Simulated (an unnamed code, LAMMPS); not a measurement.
# How settings change the result for glassy 54SiO2-18MgO-26ZnO-3NiO (mol %) (99 atoms), part 4 of 4

One fixed geometry of glassy 54SiO2-18MgO-26ZnO-3NiO (mol %) (99 atoms) is solved on a ladder of settings. A setting counts as converged where the r.m.s. difference of forces stays under 1 % of the r.m.s. force.

unnamed code; Kohn-Sham DFT, PBE, PAW (set soft_2), plane waves.

The cell: 21 Si, 7 Mg, 10 Zn, 1 Ni and 60 O. The quench rate of 10 K/ps far exceeds what a furnace or splat quench reaches. The network of bonds at the start is that of the classical potential that made the cell. Without a Hubbard term or exact exchange, open shells on Ni are likely too delocalised. The Brillouin zone is sampled at Γ only, in a cell whose shortest periodic width is 11 Å.

So far, density (g/cm³): step 11 (the reference in detail) 3.09.

### Step 12. Structure statistics

These statistics describe the geometry on which the runs were made.

Density 3.09 g/cm³, 13.19 Å³ an atom.

g(r), total and by pair (bins of 0.2 Å):

```csv
r (Å),total,O-O,O-Si,O-Zn,O-Mg,O-Ni,Si-Si
1.40,0.10,0.00,0.38,0.00,0.00,0.00,0.00
1.60,3.12,0.00,12.15,0.00,0.00,0.00,0.00
1.80,0.30,0.00,0.82,0.25,0.72,0.00,0.00
2.00,1.48,0.00,0.00,7.46,6.04,4.33,0.00
2.20,0.21,0.00,0.00,0.55,1.08,3.75,0.00
2.40,0.18,0.24,0.00,0.15,0.62,0.00,0.00
2.60,1.53,3.97,0.00,0.13,0.18,0.00,0.00
2.80,0.85,1.60,0.05,0.66,0.48,0.00,0.00
3.00,0.81,1.06,0.18,0.00,0.55,0.92,2.88
3.20,1.01,1.10,0.28,0.51,0.60,0.00,3.73
3.40,1.06,0.87,0.96,1.20,0.95,0.00,0.00
3.60,0.81,0.69,1.21,0.60,0.57,1.33,0.00
3.80,0.98,0.58,1.59,1.25,0.94,2.43,0.32
4.00,1.19,0.76,1.85,1.46,1.46,1.58,0.88
4.20,1.03,0.70,1.50,1.27,1.26,0.00,0.81
4.40,1.27,0.91,1.48,1.61,1.92,1.34,1.57
4.60,1.01,0.92,0.80,1.35,1.47,1.61,1.24
4.80,1.04,1.23,0.73,1.32,0.91,2.25,1.32
5.00,0.97,1.33,0.69,0.87,0.40,0.35,0.76
5.20,1.01,1.32,0.70,0.51,0.82,1.60,0.78
5.40,0.95,1.23,0.79,0.71,0.55,0.00,1.29
```

Bonds by pair of elements; cutoffs follow the first minimum of g(r), held within bounds set by covalent radii, and pairs that aren't listed don't count as bonded:

```csv
pair A-B,cutoff (Å),bonds,mean length (Å),spread (Å),shortest (Å),B about A,A about B
O-Si,2.12,84,1.62,0.057,1.50,1.4,4
O-Zn,2.38,38,2.00,0.078,1.86,0.633,3.8
O-Mg,2.42,26,2.03,0.081,1.83,0.433,3.71
O-Ni,2.53,4,2.08,0.09,1.98,0.067,4
```

How many atoms have how many bonded neighbours:

```csv
element,mean,2,3,4,5
Mg,3.71,0,2,5,0
Ni,4,0,0,1,0
O,2.53,32,24,4,0
Si,4,0,0,21,0
Zn,3.8,0,3,6,1
```

Bond angles (no mean is given where the spread exceeds 20°):

```csv
angle,count,mean (°),spread (°)
O-Si-O,126,109,6.3
O-Zn-O,55,109,19.7
O-Mg-O,36,-,-
Si-O-Zn,31,-,-
Si-O-Si,27,148,14.6
```

Oxygen atoms by the number of network formers (Si, P, Ge, B, Al, As, Ga) bound to them:

```csv
network formers bound to O,O atoms,per cent
0,3,5
1,30,50
2,27,45
```

Network units: each former by its oxygen neighbours and how many of them bridge to another former:

```csv
former,O neighbours,bridging O,atoms
Si,4,1,2
Si,4,2,8
Si,4,3,8
Si,4,4,3
```

Bond length by coordination (bonds to H left out):

```csv
element,coordination,atoms,mean bond length (Å)
Mg,3,2,2.00
Mg,4,5,2.04
O,2,32,1.66
O,3,24,1.88
O,4,4,2.00
Zn,3,3,1.97
Zn,4,6,2.00
Zn,5,1,2.07
```

Rings of the network by King's shortest-path rule, up to 12 atoms, one path for each pair of neighbours; H, halogens, alkali and alkaline-earth atoms are left out, and the last column divides by all other atoms, bonded or not:

```csv
ring size (atoms),rings,per network atom
4,4,0.043
6,6,0.065
8,14,0.152
10,18,0.196
12,19,0.207
```

Counting bonds as in the table, 71 % of Mg atoms have 4, all Ni atoms have 4, 53 % of O atoms have 2 and all Si atoms have 4 bonded neighbours. The O-Si-O angle averages 109° with a spread of 6°. Counting bonds to Si alone, not to Ni and Zn, 45 % of the oxygens join two of these atoms and 50 % one; 5 % join none. Rings of 12 atoms are the most common (31 % of those counted); sizes run from 4 to 12, where the search stops.

A closer look about Si18, which bears the longest force: 9 atoms, nearest first, numbered in the order of the input, with positions taken from that point.

```csv
atom,x,y,z,distance (Å),bonds,Löwdin charge (e),moment (μB),Fx,Fy,Fz (eV/Å)
Si18,0.00,0.00,0.00,0.00,4,1.78,0.00,-3.96,0.15,4.21
O51,0.95,-0.30,-1.15,1.52,2,-0.81,0.00,3.50,-0.35,-2.10
O78,-1.30,-0.96,-0.11,1.62,2,-0.81,0.00,-0.20,-0.43,-0.24
O77,-0.61,1.50,0.25,1.64,2,-0.80,0.00,1.67,-0.66,-1.79
O79,0.64,-0.34,1.50,1.66,2,-0.81,0.00,0.81,0.20,0.39
Si16,0.80,-0.20,-2.79,2.91,4,1.71,0.00,-1.81,4.51,0.40
Si9,0.52,-1.75,2.36,2.98,4,1.72,0.00,1.30,-0.57,-2.78
Si19,-1.17,2.39,1.41,3.02,4,1.77,0.00,0.46,-0.14,0.00
O92,-0.47,0.97,-2.84,3.03,2,-0.83,0.00,0.80,-0.54,0.66
```

The column of bonds counts only the pairs O-Si within 2.12 Å, O-Zn within 2.38 Å, O-Mg within 2.42 Å, O-Ni within 2.53 Å; other neighbours, such as metal atoms beside each other in a compound, aren't counted, and periodic images can show an atom twice.

### Step 13. What came out

```yaml
free_energy_per_atom: -1009.8022 eV/atom
pressure: 5.15 GPa
r_m_s_force_component: 1.326 eV/Å
spacing_of_highest_filled_and_lowest_empty_level: 0.8237 eV
wall_time_of_the_7_dft_runs: 16 min
```

Tightening the reference moves its forces by 7.0e-4 % with the preset high at the same cutoff, within the tolerance. No finished run tests a higher cutoff or a denser k-mesh on its own, so convergence there is open. Of the other numerical variants, cutoff 300 eV (2.0 %) and cutoff 250 eV (12 %) lie over 1 %. Dispersion D3(BJ) (2.2 %) is in doubt, since the dispersion model switches parameters near this geometry. Among the changes of functional, dispersion, potentials or spin set against this reference that can be judged, functional BLYP moves the forces most, by 55 meV/Å r.m.s. (4.2 %). Left aside here: dispersion D3(BJ) (29 meV/Å).

Between filled and empty levels lie 0.824 eV (at Γ alone); a semilocal functional tends to put such gaps too low. In a disordered cell it changes from sample to sample, and tail or defect levels can set it. The cell holds a total moment of 2.00 μB. Counting bonds as in the table, 71 % of Mg atoms have 4, all Ni atoms have 4, 53 % of O atoms have 2 and all Si atoms have 4 bonded neighbours.

Caveats: The force components of 1.3 eV/Å r.m.s. hold both thermal displacement and the mismatch between the potential that made the cell and DFT. The run was spin polarised, started with a moment on one atom, ending at 2.0 μB in the cell; that starting order needn't be the real material's, and it bears on forces, charges and levels. The stress is far from hydrostatic: its diagonal is 6.5, 3.2, 5.8 GPa, compression counted positive. With open d shells in the cell, the gap can be one between d levels of these ions, not the gap of the host. The pressure of 5.1 GPa is that of one thermal frame, in which the classical model's bond lengths enter as well as the volume, without the kinetic term.

Measured cost of this study's runs, whether or not they are used above (Mg7Zn10Si21NiO60, 99 atoms), on shared hosts:

| program | run | level | k-mesh | cutoff | hardware | runs | wall time |
| --- | --- | --- | --- | --- | --- | --- | --- |
| unnamed code | SCF and DOS | PBE, spin-polarised | 1×1×1 | 420 eV | 4 threads of Intel Xeon Platinum 8175M at 2.50GHz (Skylake/Cascade Lake) | 2 | 84 s to 9.3 min each |
| unnamed code | SCF and DOS | revPBE, spin-polarised | 1×1×1 | 420 eV | 4 threads of Intel Xeon Platinum 8175M at 2.50GHz (Skylake/Cascade Lake) | 1 | 70 s |
| unnamed code | SCF and DOS | BLYP, spin-polarised | 1×1×1 | 420 eV | 4 threads of Intel Xeon Platinum 8175M at 2.50GHz (Skylake/Cascade Lake) | 1 | 73 s |
| unnamed code | SCF and DOS (altered settings) | PBE, spin-polarised | 1×1×1 | 250 eV | 4 threads of Intel Xeon Platinum 8175M at 2.50GHz (Skylake/Cascade Lake) | 1 | 42 s |
| unnamed code | SCF and DOS (altered settings) | PBE, spin-polarised | 1×1×1 | 300 eV | 4 threads of Intel Xeon Platinum 8175M at 2.50GHz (Skylake/Cascade Lake) | 1 | 52 s |
| unnamed code | SCF and DOS | PBE+D3(BJ), spin-polarised | 1×1×1 | 420 eV | 4 threads of Intel Xeon Platinum 8175M at 2.50GHz (Skylake/Cascade Lake) | 1 | 75 s |

[Logs are printed without paths, hosts, clocks, repeated set-up lines and the standing remarks that a program may print on its own settings, such as how far it seeks lower states.]

[Hosts, paths, dates, database ids (printed as entryN), source tags and the programs' standing remarks are cut or masked in the printed files.]
